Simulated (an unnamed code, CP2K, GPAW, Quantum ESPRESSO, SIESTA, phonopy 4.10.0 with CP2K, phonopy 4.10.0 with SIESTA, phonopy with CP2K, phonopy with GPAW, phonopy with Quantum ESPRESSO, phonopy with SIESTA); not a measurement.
# InBS3 (Pm-3m): frozen phonons in the unit cell, part 2 of 3

Is this structure of InBS3 (Pm-3m) stable at the zone centre, and do the programs agree?

Quantum ESPRESSO 7.5; DFT PBEsol, plane waves, GBRV ultrasoft pseudopotentials (first level; the others are named where they enter).

So far, highest optical zone-centre mode (no LO-TO term) (cm⁻¹): step 5 (from forces to phonons, Quantum ESPRESSO PBEsol (own cell)) 264.

The structure was built from a prototype and need not be the compound's stable phase.

## (7) Force constants by phonopy, SIESTA PBEsol TZP

Level of this step: DFT PBEsol, numerical atomic orbitals (TZP), PseudoDojo norm-conserving pseudopotentials converted to PSML (phonopy 4.10.0 with SIESTA).

The input, phonons.py:

```python
import numpy as np
import phonopy

ph = phonopy.load('phonopy_disp.yaml', produce_fc=False, is_nac=False)
f = np.load('forces.npy')
ph.forces = f - f.mean(axis=1, keepdims=True)
ph.produce_force_constants()
ph.symmetrize_force_constants()
ph.run_qpoints([[0, 0, 0]])
print('THz', np.round(ph.qpoints.frequencies[0], 3))
ph.set_irreps([0, 0, 0], degeneracy_tolerance=0.05)
ph.show_irreps()
```

Launch:

```sh
$ python phonons.py
```

The program printed:

```text
THz [-11.364 -11.364 -11.364  -0.94   -0.94   -0.94   -0.     -0.     -0.
   2.112   2.112   2.112   7.765   7.765   7.765]

-------------------------------
  Irreducible representations
-------------------------------
q-point: [0. 0. 0.]
Point group: m-3m
Point group at q-point: m-3m

Original rotation matrices:

     1         2         3         4         5         6
 --------  --------  --------  --------  --------  --------
  1  0  0  -1  0  0   0 -1  0   0  1  0  -1  0  0   1  0  0
  0  1  0   0 -1  0   1  0  0  -1  0  0   0 -1  0   0  1  0
  0  0  1   0  0 -1   0  0  1   0  0 -1   0  0  1   0  0 -1

     7         8         9        10        11        12
 --------  --------  --------  --------  --------  --------
  0  1  0   0 -1  0   1  0  0  -1  0  0   0 -1  0   0  1  0
 -1  0  0   1  0  0   0 -1  0   0  1  0  -1  0  0   1  0  0
  0  0  1   0  0 -1   0  0 -1   0  0  1   0  0 -1   0  0  1

    13        14        15        16        17        18
 --------  --------  --------  --------  --------  --------
 -1  0  0   1  0  0   0  1  0   0 -1  0   0  0  1   0  0 -1
  0  1  0   0 -1  0   1  0  0  -1  0  0   1  0  0  -1  0  0
  0  0 -1   0  0  1   0  0 -1   0  0  1   0  1  0   0 -1  0

    19        20        21        22        23        24
 --------  --------  --------  --------  --------  --------
  0  0  1   0  0 -1   0  0  1   0  0 -1   0  0  1   0  0 -1
  0 -1  0   0  1  0  -1  0  0   1  0  0   0  1  0   0 -1  0
  1  0  0  -1  0  0   0 -1  0   0  1  0  -1  0  0   1  0  0

    25        26        27        28        29        30
 --------  --------  --------  --------  --------  --------
  0  0 -1   0  0  1   0  0 -1   0  0  1   0  0 -1   0  0  1
  1  0  0  -1  0  0   0 -1  0   0  1  0  -1  0  0   1  0  0
  0 -1  0   0  1  0  -1  0  0   1  0  0   0  1  0   0 -1  0

    31        32        33        34        35        36
 --------  --------  --------  --------  --------  --------
  0  0 -1   0  0  1   0  1  0   0 -1  0   1  0  0  -1  0  0
[...]
37        38        39        40        41        42
 --------  --------  --------  --------  --------  --------
[...]
43        44        45        46        47        48
 --------  --------  --------  --------  --------  --------
[...]
Transformation matrix:

 1.000  0.000  0.000
 0.000  1.000  0.000
 0.000  0.000  1.000

Rotation matrices after transformation matrix:

     E         i        C4        S4       C4^2       sgh
 --------  --------  --------  --------  --------  --------
[...]
C4        S4       C4^2       sgh       C2        sgd
 --------  --------  --------  --------  --------  --------
[...]
C4^2       sgh       C2        sgd       C3        S6
 --------  --------  --------  --------  --------  --------
[...]
C2        sgd       C3        S6        C4        S4
 --------  --------  --------  --------  --------  --------
[...]
C3        S6        C2        sgd       C3        S6
 --------  --------  --------  --------  --------  --------
[...]
C4        S4        C3        S6        C4        S4
 --------  --------  --------  --------  --------  --------
[...]
0  1  0   0 -1  0   0  0  1   0  0 -1   0  0  1   0  0 -1
  1  0  0  -1  0  0   1  0  0  -1  0  0   0 -1  0   0  1  0

    C3        S6        C2        sgd       C3        S6
 --------  --------  --------  --------  --------  --------
  0 -1  0   0  1  0  -1  0  0   1  0  0   0 -1  0   0  1  0
  0  0  1   0  0 -1   0  0  1   0  0 -1   0  0 -1   0  0  1
 -1  0  0   1  0  0   0  1  0   0 -1  0   1  0  0  -1  0  0

    C2        sgd       C3        S6        C4        S4
 --------  --------  --------  --------  --------  --------
 -1  0  0   1  0  0   0  1  0   0 -1  0   1  0  0  -1  0  0
  0  0 -1   0  0  1   0  0 -1   0  0  1   0  0 -1   0  0  1
  0 -1  0   0  1  0  -1  0  0   1  0  0   0  1  0   0 -1  0

Character table:

  1 ( -11.364): T1u
    ( 3,   0.0) ( 3, 180.0) ( 1,   0.0) ( 1, 180.0) ( 1, 180.0) ( 1,   0.0)
    ( 1,   0.0) ( 1, 180.0) ( 1, 180.0) ( 1,   0.0) ( 1, 180.0) ( 1,   0.0)
    ( 1, 180.0) ( 1,   0.0) ( 1, 180.0) ( 1,   0.0) ( 0,   0.0) ( 0,   0.0)
    ( 1, 180.0) ( 1,   0.0) ( 0,   0.0) ( 0,   0.0) ( 1,   0.0) ( 1, 180.0)
    ( 0,   0.0) ( 0,   0.0) ( 1, 180.0) ( 1,   0.0) ( 0,   0.0) ( 0,   0.0)
    ( 1,   0.0) ( 1, 180.0) ( 0,   0.0) ( 0,   0.0) ( 1,   0.0) ( 1, 180.0)
    ( 0,   0.0) ( 0,   0.0) ( 1, 180.0) ( 1,   0.0) ( 0,   0.0) ( 0,   0.0)
    ( 1, 180.0) ( 1,   0.0) ( 0,   0.0) ( 0,   0.0) ( 1,   0.0) ( 1, 180.0)

  4 (  -0.940): T2u
    ( 3,   0.0) ( 3, 180.0) ( 1, 180.0) ( 1,   0.0) ( 1, 180.0) ( 1,   0.0)
    ( 1, 180.0) ( 1,   0.0) ( 1, 180.0) ( 1,   0.0) ( 1,   0.0) ( 1, 180.0)
    ( 1, 180.0) ( 1,   0.0) ( 1,   0.0) ( 1, 180.0) ( 0,   0.0) ( 0,   0.0)
    ( 1,   0.0) ( 1, 180.0) ( 0,   0.0) ( 0,   0.0) ( 1, 180.0) ( 1,   0.0)
    ( 0,   0.0) ( 0,   0.0) ( 1,   0.0) ( 1, 180.0) ( 0,   0.0) ( 0,   0.0)
    ( 1, 180.0) ( 1,   0.0) ( 0,   0.0) ( 0,   0.0) ( 1, 180.0) ( 1,   0.0)
    ( 0,   0.0) ( 0,   0.0) ( 1,   0.0) ( 1, 180.0) ( 0,   0.0) ( 0,   0.0)
    ( 1,   0.0) ( 1, 180.0) ( 0,   0.0) ( 0,   0.0) ( 1, 180.0) ( 1,   0.0)

  7 (  -0.000): T1u
[...]
10 (   2.112): T1u
[...]
13 (   7.765): T1u
    ( 3,   0.0) ( 3, 180.0) ( 1,   0.0) ( 1, 180.0) ( 1, 180.0) ( 1,   0.0)
    ( 1,   0.0) ( 1, 180.0) ( 1, 180.0) ( 1,   0.0) ( 1, 180.0) ( 1,   0.0)
    ( 1, 180.0) ( 1,   0.0) ( 1, 180.0) ( 1,   0.0) ( 0,   0.0) ( 0,   0.0)
    ( 1, 180.0) ( 1,   0.0) ( 0,   0.0) ( 0,   0.0) ( 1,   0.0) ( 1, 180.0)
    ( 0,   0.0) ( 0,   0.0) ( 1, 180.0) ( 1,   0.0) ( 0,   0.0) ( 0,   0.0)
    ( 1,   0.0) ( 1, 180.0) ( 0,   0.0) ( 0,   0.0) ( 1,   0.0) ( 1, 180.0)
    ( 0,   0.0) ( 0,   0.0) ( 1, 180.0) ( 1,   0.0) ( 0,   0.0) ( 0,   0.0)
    ( 1, 180.0) ( 1,   0.0) ( 0,   0.0) ( 0,   0.0) ( 1,   0.0) ( 1, 180.0)
```

Numbers from this step:

| Item | Value |
| --- | --- |
| highest optical zone-centre mode (no LO-TO term) | 259.0 cm⁻¹ |
| lowest optical zone-centre mode | -379.1 cm⁻¹ |

No LO-TO term; unit eigenvectors of the mass-weighted matrix. Modes at Γ, with each element's share of the kinetic energy (negative means imaginary):

```csv
mode,frequency (cm⁻¹),symmetry,In %,B %,S %
1,-379.1,T1u,0,85,14
2,-379.1,T1u,0,85,14
3,-379.1,T1u,0,85,14
4,-31.4,T2u,0,0,100
5,-31.4,T2u,0,0,100
6,-31.4,T2u,0,0,100
7,0.0,T1u,52,5,43
8,0.0,T1u,52,5,43
9,0.0,T1u,52,5,43
10,70.5,T1u,48,7,45
11,70.5,T1u,48,7,45
12,70.5,T1u,48,7,45
13,259.0,T1u,0,2,97
14,259.0,T1u,0,2,97
15,259.0,T1u,0,2,97
```

Displacements in mode 2 (-379.1 cm⁻¹), the largest set to 1:
```
In1  0.00  0.00  0.01
B2   0.00 -0.15  1.00
S3   0.00  0.01 -0.21
S4   0.00  0.03 -0.08
S5   0.00  0.01 -0.08
```

Displacements in mode 15 (259.0 cm⁻¹), the largest set to 1:
```
In1  0.00  0.01  0.03
B2   0.00  0.07  0.35
S3   0.00 -0.12  1.00
S4   0.00  0.20 -0.61
S5   0.00 -0.12 -0.61
```

The highest optical mode goes from 264 cm⁻¹ in the first level to 259 cm⁻¹ in the same cell.

## (8) Side by side: Quantum ESPRESSO PBEsol GBRV ultrasoft 40 (own cell) and SIESTA PBEsol TZP

Both runs label their modes, so like is set beside like.

Numbers from this step:

```yaml
root_mean_square_difference: 51.68 cm⁻¹
largest_difference: 95.95 cm⁻¹
```

Optical modes, paired by symmetry label. Frequencies side by side, by row:

```csv
q (reciprocal lattice),mode,Quantum ESPRESSO PBEsol GBRV ultrasoft 40 (own cell) (cm⁻¹),SIESTA PBEsol TZP (cm⁻¹)
0 0 0,1,-415.9,-379.1
0 0 0,2,-415.9,-379.1
0 0 0,3,-415.9,-379.1
0 0 0,7,60.69,70.45
0 0 0,8,60.69,70.45
0 0 0,9,60.69,70.45
0 0 0,10,64.59,-31.36
0 0 0,11,64.59,-31.36
0 0 0,12,64.59,-31.36
0 0 0,13,263.9,259
0 0 0,14,263.9,259
0 0 0,15,263.9,259
```

The largest difference on the solved modes is 96.0 cm⁻¹, 23 % of the first level's largest frequency in size, on a mode that goes from 65 to 31i cm⁻¹.

## (9) Forces on displaced atoms, CP2K PBEsol DZVP-MOLOPT-SR-GTH

Gaussian orbitals (DZVP-MOLOPT-SR-GTH) carry the states and a plane-wave grid the density; both limit the forces.

This step: DFT PBEsol, Gaussian and plane waves, DZVP-MOLOPT-SR-GTH basis, GTH pseudopotentials (CP2K 2026.2).

The input, forces.py:

```python
import os
import numpy as np
from ase.io import read, write
from ase.units import Rydberg
from ase.calculators.cp2k import CP2K
from glob import glob

INP = '''&FORCE_EVAL
 &DFT
  &XC
   &XC_FUNCTIONAL 
    &PBE
     PARAMETRIZATION PBESOL
    &END
   &END
  &END
  &MGRID
   REL_CUTOFF 60
  &END
  &QS
   EPS_DEFAULT 1E-12
  &END
  &KPOINTS
   SCHEME MONKHORST-PACK 8 8 8
   GAMMA_CENTERED T
  &END
  &SCF
   EPS_SCF 2E-8
   SCF_GUESS ATOMIC
   ADDED_MOS 10
   &DIAGONALIZATION
   &END
   &MIXING
    METHOD BROYDEN_MIXING
    ALPHA 0.2
    NBUFFER 10
   &END
   &SMEAR
    METHOD FERMI_DIRAC
    ELECTRONIC_TEMPERATURE 1160
   &END
  &END
 &END
&END'''

def calculator(label):
    return CP2K(command='mpirun -n 4 cp2k.psmp -s', label=label, xc=None, basis_set='DZVP-MOLOPT-SR-GTH', basis_set_file='BASIS_MOLOPT',
                potential_file='GTH_POTENTIALS', pseudo_potential='GTH-PBE', cutoff=800 * Rydberg, max_scf=200,
                stress_tensor=False, print_level='MEDIUM', inp=INP)

forces = []
for name in sorted(glob('POSCAR-*')):
    atoms = read(name, format='vasp')
    atoms.calc = calculator(name.replace('POSCAR', 'disp'))
    forces.append(atoms.get_forces())
    print(name, 'energy', round(atoms.get_potential_energy(), 6), 'eV  largest force', round(float(abs(forces[-1]).max()), 5), 'eV/A', flush=True)
    atoms.calc.close()
np.save('forces.npy', np.array(forces))
```

The input, POSCAR:

```
In B  S 
 1.0000000000000000
     4.2411209999999979    0.0000000000000000    0.0000000000000000
     0.0000000000000000    4.2411209999999979    0.0000000000000000
     0.0000000000000000    0.0000000000000000    4.2411209999999979
 In  B   S  
   1   1   3
Direct
  0.0000000000000000  0.0000000000000000  0.0000000000000000
  0.5000000000000000  0.5000000000000000  0.5000000000000000
  0.5000000000000000  0.5000000000000000  0.0000000000000000
  0.5000000000000000  0.0000000000000000  0.5000000000000000
  0.0000000000000000  0.5000000000000000  0.5000000000000000
```

The input, displace.py:

```python
import phonopy
from phonopy.interface.calculator import read_crystal_structure, write_supercells_with_displacements

cell, info = read_crystal_structure('POSCAR', interface_mode='vasp')
ph = phonopy.Phonopy(cell, supercell_matrix=[1, 1, 1], primitive_matrix='P')
ph.generate_displacements(distance=0.03)
write_supercells_with_displacements('vasp', ph.supercell, ph.supercells_with_displacements)
ph.save('phonopy_disp.yaml')
print(len(ph.supercells_with_displacements), 'displaced supercells of', len(ph.supercell), 'atoms')
```

Launch:

```sh
$ python displace.py
$ python forces.py
```

The program printed:

```text
POSCAR-001 energy -2436.47002 eV  largest force 0.02578 eV/A
POSCAR-002 energy -2436.472795 eV  largest force 0.15905 eV/A
POSCAR-003 energy -2436.469565 eV  largest force 0.09163 eV/A
```

Numbers from this step:

* net force left over, by displaced cell: 5.00e-5, 1.00e-5, 0 eV/Å

The largest force components lie between 0.026 and 0.16 eV/Å.

## (10) Force constants by phonopy, CP2K PBEsol DZVP-MOLOPT-SR-GTH

phonons.py is that of step 7.

Launch:

```sh
$ python phonons.py
```

The program printed:

```text
THz [-12.03  -12.03  -12.03   -1.472  -1.472  -1.472  -0.     -0.     -0.
   1.982   1.982   1.982   7.987   7.987   7.987]

-------------------------------
  Irreducible representations
-------------------------------
q-point: [0. 0. 0.]
Point group: m-3m
Point group at q-point: m-3m

Original rotation matrices:

     1         2         3         4         5         6
 --------  --------  --------  --------  --------  --------
  1  0  0  -1  0  0   0 -1  0   0  1  0  -1  0  0   1  0  0
  0  1  0   0 -1  0   1  0  0  -1  0  0   0 -1  0   0  1  0
  0  0  1   0  0 -1   0  0  1   0  0 -1   0  0  1   0  0 -1

     7         8         9        10        11        12
 --------  --------  --------  --------  --------  --------
[...]
13        14        15        16        17        18
 --------  --------  --------  --------  --------  --------
[...]
37        38        39        40        41        42
[...]
43        44        45        46        47        48
[...]
Transformation matrix:

 1.000  0.000  0.000
[...]
C2        sgd       C3        S6        C4        S4
[...]
C3        S6        C2        sgd       C3        S6
[...]
C4        S4        C3        S6        C4        S4
[...]
C3        S6        C2        sgd       C3        S6
 --------  --------  --------  --------  --------  --------
[...]
C2        sgd       C3        S6        C4        S4
 --------  --------  --------  --------  --------  --------
[...]
0  0 -1   0  0  1   0  0 -1   0  0  1   0  0 -1   0  0  1
  0 -1  0   0  1  0  -1  0  0   1  0  0   0  1  0   0 -1  0

Character table:

  1 ( -12.030): T1u
    ( 3,   0.0) ( 3, 180.0) ( 1,   0.0) ( 1, 180.0) ( 1, 180.0) ( 1,   0.0)
    ( 1,   0.0) ( 1, 180.0) ( 1, 180.0) ( 1,   0.0) ( 1, 180.0) ( 1,   0.0)
    ( 1, 180.0) ( 1,   0.0) ( 1, 180.0) ( 1,   0.0) ( 0,   0.0) ( 0,   0.0)
[...]
4 (  -1.472): T2u
[...]
7 (  -0.000): T1u
[...]
10 (   1.982): T1u
[...]
13 (   7.987): T1u
[...]
( 0,   0.0) ( 0,   0.0) ( 1, 180.0) ( 1,   0.0) ( 0,   0.0) ( 0,   0.0)
    ( 1, 180.0) ( 1,   0.0) ( 0,   0.0) ( 0,   0.0) ( 1,   0.0) ( 1, 180.0)
```

Worked out from the results:

```yaml
highest_optical_zone_centre_mode_no_lo_to_term: 266.4 cm⁻¹
lowest_optical_zone_centre_mode: -401.3 cm⁻¹
```

No LO-TO term; unit eigenvectors of the mass-weighted matrix. Modes at Γ, with each element's share of the kinetic energy (negative means imaginary):

```csv
mode,frequency (cm⁻¹),symmetry,In %,B %,S %
1,-401.3,T1u,0,84,15
2,-401.3,T1u,0,84,15
3,-401.3,T1u,0,84,15
4,-49.1,T2u,0,0,100
5,-49.1,T2u,0,0,100
6,-49.1,T2u,0,0,100
7,0.0,T1u,52,5,43
8,0.0,T1u,52,5,43
9,0.0,T1u,52,5,43
10,66.1,T1u,48,7,44
11,66.1,T1u,48,7,44
12,66.1,T1u,48,7,44
13,266.4,T1u,0,3,97
14,266.4,T1u,0,3,97
15,266.4,T1u,0,3,97
```

The highest optical mode goes from 263.9 cm⁻¹ in the first level to 266.4 cm⁻¹ in the same cell.

## (11) The two compared: Quantum ESPRESSO PBEsol GBRV ultrasoft 40 (own cell) and CP2K PBEsol DZVP-MOLOPT-SR-GTH 800

Worked out from the results:

```yaml
root_mean_square_difference: 57.39 cm⁻¹
largest_difference: 113.7 cm⁻¹
```

Optical modes, paired by symmetry label. Frequencies side by side, by row:

```csv
q (reciprocal lattice),mode,Quantum ESPRESSO PBEsol GBRV ultrasoft 40 (own cell) (cm⁻¹),CP2K PBEsol DZVP-MOLOPT-SR-GTH 800 (cm⁻¹)
0 0 0,1,-415.9,-401.3
0 0 0,2,-415.9,-401.3
0 0 0,3,-415.9,-401.3
0 0 0,7,60.69,66.11
0 0 0,8,60.69,66.11
0 0 0,9,60.69,66.11
0 0 0,10,64.59,-49.09
0 0 0,11,64.59,-49.09
0 0 0,12,64.59,-49.09
0 0 0,13,263.9,266.4
0 0 0,14,263.9,266.4
0 0 0,15,263.9,266.4
```

The largest difference on the solved modes is 113.7 cm⁻¹, 27 % of the first level's largest frequency in size, on a mode that goes from 65 to 49i cm⁻¹.

## (12) Displaced cells, GPAW LDA dzp

Atomic orbitals (dzp) on a grid make a smaller and less complete basis than plane waves.

This step: DFT LDA, scalar-relativistic, numerical atomic orbitals (dzp), GPAW PAW setups (GPAW 26.7.0).

The input, forces.py:

```python
import os
import numpy as np
from ase.io import read, write
from gpaw import GPAW, FermiDirac
from glob import glob
from ase.parallel import parprint, world

def calculator(label):
    return GPAW(mode='lcao', basis='dzp', h=0.14, xc='LDA', kpts={'size': (8, 8, 8), 'gamma': True},
                occupations=FermiDirac(0.1), convergence={'density': 1e-7}, maxiter=200, txt=label + '.txt')

forces = []
for name in sorted(glob('POSCAR-*')):
    atoms = read(name, format='vasp')
    atoms.calc = calculator(name.replace('POSCAR', 'disp'))
    forces.append(atoms.get_forces())
    parprint(name, 'energy', round(atoms.get_potential_energy(), 6), 'eV  largest force', round(float(abs(forces[-1]).max()), 5), 'eV/A', flush=True)
if world.rank == 0:
    np.save('forces.npy', np.array(forces))
```

POSCAR is that of step 9.

displace.py is that of step 9.

Launch:

```sh
$ python displace.py
$ mpirun -n 4 gpaw python forces.py
```

The program printed:

```text
POSCAR-001 energy -22.59501 eV  largest force 0.03666 eV/A
POSCAR-002 energy -22.598289 eV  largest force 0.17114 eV/A
POSCAR-003 energy -22.593991 eV  largest force 0.09335 eV/A
```

Numbers from this step:

```yaml
net_force_left_over_by_displaced_cell: 0.00206, 0.00845, 0.00751 eV/Å
```

The largest force components lie between 0.037 and 0.17 eV/Å.

(Part 2 of 3 ends here.)

[Host names and launcher messages were left out of these logs when they were recorded.]

[Logs are printed without paths, hosts, clocks, repeated set-up lines and the standing remarks that a program may print on its own settings, such as how far it seeks lower states.]

[Hosts, paths, dates, database ids (printed as entryN), source tags and the programs' standing remarks are cut or masked in the printed files.]
